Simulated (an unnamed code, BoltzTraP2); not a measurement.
# Carriers in RbTlF2 (invented, alpha-NaFeO2 type), part 2 of 3

Aim: where do the bands of RbTlF2 (invented, alpha-NaFeO2 type) have their extrema, how heavy are electrons and holes, and what Seebeck coefficient follows?

unnamed code; DFT PBE, scalar-relativistic, plane waves, PAW.

So far, gap on the ground-state mesh (eV): step 2 (a first look on a coarse mesh) 3.55.

**3. Relaxation (continued)**

ELF in the ac plane of the conventional cell at fractional y = 0.333, with atoms of Rb and Tl and F within 0.2 Å of it. It is the smooth field of the valence electrons, not physical close to the nuclei.

Values, 24 rows by 14 columns, each cell a mean:
```
0.22 0.30 0.34 0.32 0.24 0.13 0.04 0.01 0.01 0.01 0.01 0.01 0.03 0.10
0.08 0.12 0.15 0.13 0.09 0.05 0.03 0.03 0.06 0.07 0.06 0.04 0.03 0.04
0.08 0.13 0.18 0.15 0.10 0.10 0.18 0.29 0.35 0.37 0.36 0.30 0.21 0.11
0.20 0.07 0.03 0.05 0.17 0.31 0.40 0.33 0.17 0.11 0.15 0.30 0.41 0.35
0.17 0.07 0.04 0.05 0.14 0.27 0.38 0.36 0.25 0.19 0.22 0.33 0.38 0.31
0.10 0.17 0.22 0.18 0.10 0.08 0.13 0.22 0.29 0.32 0.30 0.24 0.15 0.09
0.07 0.10 0.11 0.10 0.07 0.04 0.02 0.02 0.03 0.04 0.03 0.02 0.02 0.04
0.30 0.41 0.46 0.43 0.33 0.18 0.06 0.01 0.01 0.01 0.01 0.01 0.04 0.12
0.24 0.43 0.52 0.46 0.29 0.13 0.09 0.20 0.33 0.39 0.36 0.23 0.10 0.08
0.05 0.04 0.05 0.04 0.05 0.18 0.48 0.73 0.75 0.70 0.74 0.75 0.57 0.25
0.08 0.12 0.15 0.12 0.08 0.14 0.36 0.64 0.72 0.70 0.72 0.66 0.45 0.19
0.26 0.33 0.36 0.34 0.28 0.18 0.09 0.10 0.16 0.21 0.18 0.12 0.10 0.15
0.21 0.23 0.24 0.23 0.21 0.17 0.10 0.04 0.02 0.01 0.01 0.03 0.08 0.15
0.08 0.12 0.14 0.13 0.09 0.06 0.03 0.02 0.02 0.03 0.02 0.02 0.02 0.04
0.07 0.14 0.20 0.16 0.09 0.08 0.20 0.42 0.56 0.61 0.59 0.45 0.26 0.09
0.19 0.03 0.02 0.03 0.15 0.49 0.78 0.82 0.63 0.45 0.57 0.80 0.82 0.60
0.15 0.04 0.04 0.03 0.11 0.39 0.71 0.82 0.72 0.60 0.67 0.81 0.75 0.50
0.09 0.18 0.23 0.19 0.10 0.05 0.11 0.27 0.40 0.46 0.43 0.30 0.15 0.06
0.08 0.11 0.12 0.11 0.09 0.06 0.04 0.02 0.01 0.01 0.01 0.01 0.03 0.05
0.25 0.28 0.28 0.28 0.25 0.20 0.12 0.04 0.02 0.02 0.02 0.04 0.09 0.18
0.23 0.30 0.34 0.32 0.24 0.15 0.11 0.18 0.28 0.33 0.30 0.20 0.11 0.12
0.07 0.07 0.10 0.08 0.07 0.18 0.46 0.71 0.74 0.68 0.73 0.74 0.54 0.24
0.06 0.07 0.10 0.08 0.05 0.14 0.40 0.67 0.74 0.72 0.73 0.69 0.48 0.20
0.34 0.52 0.61 0.56 0.37 0.15 0.05 0.10 0.20 0.26 0.22 0.13 0.07 0.12
```
Columns run along a (4.0 Å), rows up along c (19.9 Å), edges of the conventional cell, whose origin can differ from the input's. Atoms in or near the plane, at fractional coordinates: Rb at (0.67, 0.33), Tl at (0.67, 0.83), F at (0.67, 0.58), F at (0.67, 0.08).

**4. Tight relaxation**

The runs that follow take small differences, which need a base closer to rest than an ordinary relaxation gives.

File input.yaml:

```yaml
crystal:
  lattice:
    - [2.0172962404, 1.1646865275, 6.6216730902]
    - [-2.0172962404, 1.1646865275, 6.6216730902]
    - [0.0, -2.3293730549, 6.6216730902]
  atoms:
    - { symbol: Rb, position: [1.0, 0.0, 0.0] }
    - { symbol: Tl, position: [0.5, 0.5, 0.5] }
    - { symbol: F, position: [0.2500914382, 0.2500914382, 0.2500914382] }
    - { symbol: F, position: [0.7499085618, 0.7499085618, 0.7499085618] }
kpoints:
  mp_grid: { grid: [9, 9, 9] }
hamiltonian:
  xc: pbe
scf:
  occupations: { method: fixed }
output:
  forces: true
  stress: true
  eigenvalues: true
relax:
  adjacent_minimum: "off"
  f_tol: 0.001
  max_steps: 60
  cell: { stress_tol: 0.01 }
```

Launch:

```
$ dft run input.yaml --threads 2 --pin off --max-ram 5120MiB --backend cpu --events-out ev --progress --plain --runs-dir out
```

Numbers of over 12 decimals in the logs are rounded to 6 here.

Log:

```text
[...]
Crystal: 4 atoms, lattice volume = 93.346 Å³
Basis set: ecut = 420 eV, 1841 PW (Γ), FFT grids on a1−a3, a2−a3, a3, exchange–correlation on 54×54×96 points (8 copies of the dense FFT grid, shifted against one another)
Bands: 22, of which v1, the nominal top of the filled ones, is band 18 counted from 1 (17 counted from 0)
Symmetry: 12 space group operations
[...]
--- Relaxed structure (2 steps of the walk, 2 accepted, 1 SCFs on fresh bases) ---
[...]
cell:  # Å, volume = 93.3909 Å³
    - [2.017474, 1.164789, 6.623657]
    - [-2.017474, 1.164789, 6.623657]
    - [0, -2.329579, 6.623657]
  atoms:
    - { symbol: Rb, position: [1.0, 0.0, 0.0] }
    - { symbol: Tl, position: [0.500000, 0.500000, 0.500000] }
    - { symbol: F, position: [0.250092, 0.250092, 0.250092] }
    - { symbol: F, position: [0.749908, 0.749908, 0.749908] }
[key lines of the parts left out:]
SCF converged after 6 iterations
Free energy (F): -16331.392858 eV
Fermi energy:    3.380525 eV
P = ⅓ Tr σ = -0.0040 GPa (-0.040 kbar)
```

The job ended after 8.7 s (2 threads of Intel Xeon Platinum 8488C (Sapphire Rapids), shared host; peak memory 0.53 GiB).

Little changed from the start: no atom moved by 0.005 Å and no cell edge by 0.1 %.

This step gave:

```yaml
pressure: -0.004041 GPa
volume_per_atom: 23.35 Å³
gap_on_the_ground_state_mesh: 3.606 eV
```

**5. Bands over the whole zone**

Transport needs the bands over the whole zone. They are solved at fixed density on 18×18×18 points, with empty bands.

File input.yaml:

```yaml
crystal:
  lattice:
    - [2.0174742496, 1.1647893011, 6.6236573441]
    - [-2.0174742496, 1.1647893011, 6.6236573441]
    - [0.0, -2.3295786022, 6.6236573441]
  atoms:
    - { symbol: Rb, position: [1.0, 0.0, 0.0] }
    - { symbol: Tl, position: [0.5, 0.5, 0.5] }
    - { symbol: F, position: [0.2500923745, 0.2500923745, 0.2500923745] }
    - { symbol: F, position: [0.7499076255, 0.7499076255, 0.7499076255] }
kpoints:
  mp_grid: { grid: [9, 9, 9] }
  band_path:
    path:
      - [[0.0, 0.0, 0.0], [0.5, 0.5, 0.5], [0.81271717, 0.18728283, 0.5]]
      - [[0.5, -0.18728283, 0.18728283], [0.5, 0.0, 0.0], [0.0, 0.0, 0.0], [0.34364141, -0.34364141, 0.0]]
      - [[0.65635859, 0.0, 0.34364141], [0.5, 0.0, 0.5], [0.0, 0.0, 0.0]]
    npoints: 8
hamiltonian:
  xc: pbe
scf:
  occupations: { method: gaussian, width: 0.01 }
  n_extra_bands: 10
output:
  eigenvalues: true
  boltztrap: { nscf_kmesh: [18, 18, 18] }
checkpoint:
  read: start.run
  write: ck
  compress: false
  write_wavefunctions: false
  write_every: 100000
```

Log:

```text
Warning: checkpoint.read: basis.xc_grid differs: saved 2, current 1 (points along each axis for each point of the dense box; where the key is left out runs that use forces, runs that use the stress, dielectric runs by a finite field, finite-displacement phonons, runs of phonons.displacement_patterns under a GGA or a meta-GGA, phonons by method: dfpt, dielectric runs by the response, runs on support functions, runs on [...]
[...]
Crystal: 4 atoms, lattice volume = 93.391 Å³
Basis set: ecut = 420 eV, 1853 PW (Γ), FFT grids on a1−a3, a2−a3, a3
Bands: 28, of which v1, the nominal top of the filled ones, is band 18 counted from 1 (17 counted from 0)
Symmetry: 12 space group operations
[...]
k-points: 85 of 729
[...]
SCF iter   3: F=-16331.392990 eV  HF=-16331.392990 eV  |F-HF|=1.58e-10  |Δ(HF+E_count)|=  3.09e-11  Δρ=7.43e-7  dr2=2.09e-10  ethr=1.83e-12  ⟨swp⟩=1.0  Hψ=6449  notcnv=0
SCF 1 converged in 3 iterations: F = -16331.392990 eV  dr2 = 2.09e-10
[...]
NSCF: frozen V_eff on 59 k-points
[...]
SCF converged after 3 iterations
Free energy (F): -16331.392990 eV
[...]
Internal energy: -16331.392990 eV  (E = F + TS)
E sigma→0 (E₀):  -16331.392990 eV
Fermi energy:    5.183516 eV
[...]
--- Band table (eV; the first three rows and the last of 85) ---
  k-point 0: bands = [... 14 lower, 1.9907, 2.0211, 2.0211, 2.5010, 8.0897, 9.8670, 12.0988, 12.0988, ... 6 higher]
  k-point 1: bands = [... 14 lower, 1.9169, 2.0521, 2.0752, 2.7135, 8.1661, 10.0399, 11.0277, 11.8802, ... 6 higher]
  k-point 2: bands = [... 14 lower, 1.8400, 2.0520, 2.0919, 2.9682, 8.4123, 9.3709, 10.7012, 11.4990, ... 6 higher]
  k-point 84: bands = [... 14 lower, 1.9151, 2.0094, 2.0898, 2.9614, 7.2306, 10.7839, 10.9839, 11.6364, ... 6 higher]
```

Run time: 17 s. Hardware: 2 threads; peak memory 0.91 GiB.

Numbers from this step:

```yaml
free_energy: -16331.3930 eV
```

The electronic bands at the labelled points (eV, zero at the Fermi level of the run; v1 is the highest filled band, c1 the lowest empty one):

```tsv
point	v4	v3	v2	v1	c1	c2	c3	c4
Γ	-3.19	-3.16	-3.16	-2.68	2.91	4.68	6.92	6.92
halfway	-3.29	-3.10	-3.10	-2.42	2.25	5.21	6.68	6.68
T	-3.32	-3.06	-3.06	-2.20	1.78	5.48	6.52	6.52
halfway	-3.36	-3.14	-3.08	-2.12	3.07	3.94	5.44	6.58
H2	-3.56	-3.13	-3.07	-1.79	3.02	3.36	4.30	6.53
jump to H0	-3.56	-3.13	-3.07	-1.79	3.02	3.36	4.30	6.53
halfway	-3.40	-3.22	-3.08	-1.84	2.43	3.99	4.39	7.03
L	-3.47	-3.04	-3.03	-1.82	2.06	3.79	5.76	6.41
halfway	-3.36	-3.15	-3.08	-2.17	3.31	3.84	5.68	6.22
Γ	-3.19	-3.16	-3.16	-2.68	2.91	4.68	6.92	6.92
halfway	-3.25	-3.25	-3.14	-2.06	3.49	3.50	5.46	5.92
S0	-3.48	-3.19	-3.06	-1.80	3.12	3.24	4.29	6.59
jump to S2	-3.48	-3.19	-3.06	-1.80	3.12	3.24	4.29	6.59
halfway	-3.50	-3.18	-3.07	-1.86	2.49	4.38	4.53	5.82
F	-3.29	-3.23	-3.22	-1.97	2.27	4.39	5.32	5.81
halfway	-3.37	-3.07	-3.07	-2.07	3.12	3.99	5.51	6.29
Γ	-3.19	-3.16	-3.16	-2.68	2.91	4.68	6.92	6.92
```

On this path the gap is indirect, 3.57 eV, with the valence top at H2 and the conduction bottom at T. The least direct gap is 3.88 eV.

**6. Locating the extrema**

An extremum need not lie on a mesh point. Small steps around each candidate give slope and curvature, and a Newton step moves towards the true extremum.

input.yaml, the sections that differ from step 5:

```yaml
kpoints:
  mp_grid: { grid: [9, 9, 9] }
output:
  eigenvalues: true
  eigenstates:
    kpoints:
      - [0.111111111, 0.444444444, -0.277777778]
      - [0.127394704, 0.428160851, -0.277777778]
      - [0.120512448, 0.453845781, -0.296580452]
      - [0.164572484, 0.497905817, -0.224316405]
      - [0.1292731, 0.439577954, -0.291073276]
      - [0.115977601, 0.426282456, -0.26448228]
      - [0.160428249, 0.470733104, -0.239974879]
      - [0.084822451, 0.395127306, -0.315580677]
      - [0.155561759, 0.488895093, -0.253270377]
      - [0.079955961, 0.413289295, -0.328876175]
      - [0.094827518, 0.460728038, -0.277777778]
      - [0.101709774, 0.435043107, -0.258975104]
      - [0.057649739, 0.390983072, -0.33123915]
      - [0.092949123, 0.449310935, -0.26448228]
      - [0.106244621, 0.462606433, -0.291073276]
      - [0.061793973, 0.418155785, -0.315580677]
      - [0.137399771, 0.493761583, -0.239974879]
      - [0.066660463, 0.399993796, -0.302285179]
      - [0.142266261, 0.475599594, -0.22667938]
# crystal, hamiltonian, scf, checkpoint: as in step 5
```

Log:

```text
[...]
Crystal: 4 atoms, lattice volume = 93.391 Å³
Basis set: ecut = 420 eV, 1853 PW (Γ), FFT grids on a1−a3, a2−a3, a3
Bands: 28, of which v1, the nominal top of the filled ones, is band 18 counted from 1 (17 counted from 0)
Symmetry: 12 space group operations
[...]
k-points: 85 of 729
[...]
SCF iter   3: F=-16331.392990 eV  HF=-16331.392990 eV  |F-HF|=1.58e-10  |Δ(HF+E_count)|=  3.09e-11  Δρ=7.43e-7  dr2=2.09e-10  ethr=1.83e-12  ⟨swp⟩=1.0  Hψ=6449  notcnv=0
SCF 1 converged in 3 iterations: F = -16331.392990 eV  dr2 = 2.09e-10
[...]
SCF converged after 3 iterations
Free energy (F): -16331.392990 eV
[...]
Internal energy: -16331.392990 eV  (E = F + TS)
E sigma→0 (E₀):  -16331.392990 eV
Fermi energy:    5.183516 eV
[...]
--- Band table (eV; the first three rows and the last of 85) ---
  k-point 0: bands = [... 14 lower, 1.9907, 2.0211, 2.0211, 2.5010, 8.0897, 9.8670, 12.0988, 12.0988, ... 6 higher]
  k-point 1: bands = [... 14 lower, 1.9169, 2.0521, 2.0752, 2.7135, 8.1661, 10.0399, 11.0277, 11.8802, ... 6 higher]
  k-point 2: bands = [... 14 lower, 1.8400, 2.0520, 2.0919, 2.9682, 8.4123, 9.3709, 10.7012, 11.4990, ... 6 higher]
  k-point 84: bands = [... 14 lower, 1.9151, 2.0094, 2.0898, 2.9614, 7.2306, 10.7839, 10.9839, 11.6364, ... 6 higher]
```

The job ended after 3.3 s (2 threads; peak memory 0.51 GiB; 6.3 s of CPU time).

**7. Locating the extrema**

input.yaml, the sections that differ from step 6:

```yaml
output:
  eigenvalues: true
  eigenstates:
    kpoints:
      - [0.191366441, 0.496102084, -0.216367022]
      - [0.196794305, 0.490674219, -0.216367022]
      - [0.19450022, 0.499235863, -0.22263458]
      - [0.209186898, 0.513922541, -0.198546564]
      - [0.197420437, 0.49447992, -0.220798855]
      - [0.192988604, 0.490048087, -0.211935189]
      - [0.207805487, 0.50486497, -0.203766056]
      - [0.182603554, 0.479663037, -0.228967988]
      - [0.206183323, 0.510918966, -0.208197888]
      - [0.180981391, 0.485717034, -0.233399821]
      - [0.185938576, 0.501529948, -0.216367022]
      - [0.188232662, 0.492968305, -0.210099464]
      - [0.173545983, 0.478281626, -0.234187479]
      - [0.185312444, 0.497724247, -0.211935189]
      - [0.189744277, 0.50215608, -0.220798855]
      - [0.174927394, 0.487339197, -0.228967988]
      - [0.200129327, 0.51254113, -0.203766056]
      - [0.176549558, 0.481285201, -0.224536156]
      - [0.20175149, 0.506487134, -0.199334223]
# crystal, kpoints, hamiltonian, scf, checkpoint: as in step 6
```

Log:

```text
[...]
Crystal: 4 atoms, lattice volume = 93.391 Å³
Basis set: ecut = 420 eV, 1853 PW (Γ), FFT grids on a1−a3, a2−a3, a3
Bands: 28, of which v1, the nominal top of the filled ones, is band 18 counted from 1 (17 counted from 0)
Symmetry: 12 space group operations
[...]
k-points: 85 of 729
[...]
--- Band table (eV; the first three rows and the last of 85) ---
  k-point 0: bands = [... 14 lower, 1.9907, 2.0211, 2.0211, 2.5010, 8.0897, 9.8670, 12.0988, 12.0988, ... 6 higher]
  k-point 1: bands = [... 14 lower, 1.9169, 2.0521, 2.0752, 2.7135, 8.1661, 10.0399, 11.0277, 11.8802, ... 6 higher]
  k-point 2: bands = [... 14 lower, 1.8400, 2.0520, 2.0919, 2.9682, 8.4123, 9.3709, 10.7012, 11.4990, ... 6 higher]
  k-point 84: bands = [... 14 lower, 1.9151, 2.0094, 2.0898, 2.9614, 7.2306, 10.7839, 10.9839, 11.6364, ... 6 higher]
[key lines of the parts left out:]
SCF converged after 3 iterations
Free energy (F): -16331.392990 eV
Fermi energy:    5.183516 eV
```

It took 3.3 s on 2 threads; peak memory 0.51 GiB.

**8. Curvature at the band edges**

Central differences along 13 directions give the curvature at each extremum. Two step lengths are used, which the caption names.

input.yaml, the sections that differ from step 7:

```yaml
output:
  eigenvalues: true
  eigenstates:
    kpoints:
      - [-0.5, -0.5, -0.5]
      - [-0.497431272, -0.502568728, -0.5]
      - [-0.498516944, -0.498516944, -0.502966112]
      - [-0.491566498, -0.491566498, -0.491566498]
      - [-0.497134956, -0.500767686, -0.502097358]
      - [-0.499232314, -0.502865044, -0.497902642]
      - [-0.492220248, -0.495852978, -0.494036613]
      - [-0.504147022, -0.507779752, -0.505963387]
      [... 204 more points cut here ...]
# crystal, kpoints, hamiltonian, scf, checkpoint: as in step 7
```

Log:

```text
[...]
Crystal: 4 atoms, lattice volume = 93.391 Å³
Basis set: ecut = 420 eV, 1853 PW (Γ), FFT grids on a1−a3, a2−a3, a3
Bands: 28, of which v1, the nominal top of the filled ones, is band 18 counted from 1 (17 counted from 0)
Symmetry: 12 space group operations
[...]
k-points: 85 of 729
[...]
SCF iter   3: F=-16331.392990 eV  HF=-16331.392990 eV  |F-HF|=1.58e-10  |Δ(HF+E_count)|=  3.09e-11  Δρ=7.43e-7  dr2=2.09e-10  ethr=1.83e-12  ⟨swp⟩=1.0  Hψ=6449  notcnv=0
SCF 1 converged in 3 iterations: F = -16331.392990 eV  dr2 = 2.09e-10
[...]
SCF converged after 3 iterations
Free energy (F): -16331.392990 eV
[...]
Internal energy: -16331.392990 eV  (E = F + TS)
E sigma→0 (E₀):  -16331.392990 eV
Fermi energy:    5.183516 eV
[...]
--- Band table (eV; the first three rows and the last of 85) ---
  k-point 0: bands = [... 14 lower, 1.9907, 2.0211, 2.0211, 2.5010, 8.0897, 9.8670, 12.0988, 12.0988, ... 6 higher]
  k-point 1: bands = [... 14 lower, 1.9169, 2.0521, 2.0752, 2.7135, 8.1661, 10.0399, 11.0277, 11.8802, ... 6 higher]
  k-point 2: bands = [... 14 lower, 1.8400, 2.0520, 2.0919, 2.9682, 8.4123, 9.3709, 10.7012, 11.4990, ... 6 higher]
  k-point 84: bands = [... 14 lower, 1.9151, 2.0094, 2.0898, 2.9614, 7.2306, 10.7839, 10.9839, 11.6364, ... 6 higher]
```

Wall time 7.7 s (2 threads); peak memory 0.54 GiB.

Numbers from this step:

- gap: 3.562 eV
- least direct gap at the extrema: 3.880 eV

Principal masses from central differences at 0.008 and 0.03 1/Å; none where several bands meet, where no mass tensor could be fitted or where the gap at the point is too small for a parabola. Band extrema:

```tsv
band	point	k1	k2	k3	valleys in the zone	degeneracy	E - E_VBM (eV)	direct gap there (eV)	m1 (m_e)	m2 (m_e)	m3 (m_e)	DOS mass of one valley (m_e)	conductivity mass (m_e)	non-parabolicity (1/eV)
conduction	T	-0.5	-0.5	-0.5	1	1	3.562	3.977	0.397	0.542	0.544	0.49	0.484	-
conduction	L	0	0	-0.5	3	1	3.842	3.88	0.347	0.808	1.83	0.8	0.643	-
valence	(0.2,0.5,0.8)	0.2003	0.4987	-0.2038	6	1	0	4.71	2.08	2.2	7.84	3.29	2.82	-
valence	L	0	0	-0.5	3	1	-0.0383	3.88	1.06	3.36	7.57	3	2.19	-
```

Cartesian directions of the cell. Directional masses, by row:

```tsv
band	point	branch from the edge	offset from the edge (eV)	m along 100 (m_e)	m along 010 (m_e)	m along 001 (m_e)	m along 110 (m_e)	m along 101 (m_e)	m along 011 (m_e)	m along 111 (m_e)
conduction	T	1	0	0.545	0.543	0.398	0.543	0.459	0.459	0.484
conduction	L	1	0	0.808	0.35	1.73	0.488	1.1	0.508	0.58
valence	(0.2,0.5,0.8)	1	0	2.33	2.14	5.73	2.09	4.98	2.71	2.91
valence	L	1	0	7.69	1.13	2.86	1.96	4.15	1.26	1.74
```

The refined gap is 3.562 eV, 44 meV under the value on the ground-state mesh, which misses an extremum. Spin–orbit coupling is left out, and with these heavy atoms it can move the edges and change the masses.

(Continued in part 3 of 3.)

[Launcher and loader lines and one remark on files are left out of these logs.]

[Logs are printed without paths, hosts, clocks, repeated set-up lines and the standing remarks that a program may print on its own settings, such as how far it seeks lower states.]

[Hosts, paths, dates, database ids (printed as entryN), source tags and the programs' standing remarks are cut or masked in the printed files.]
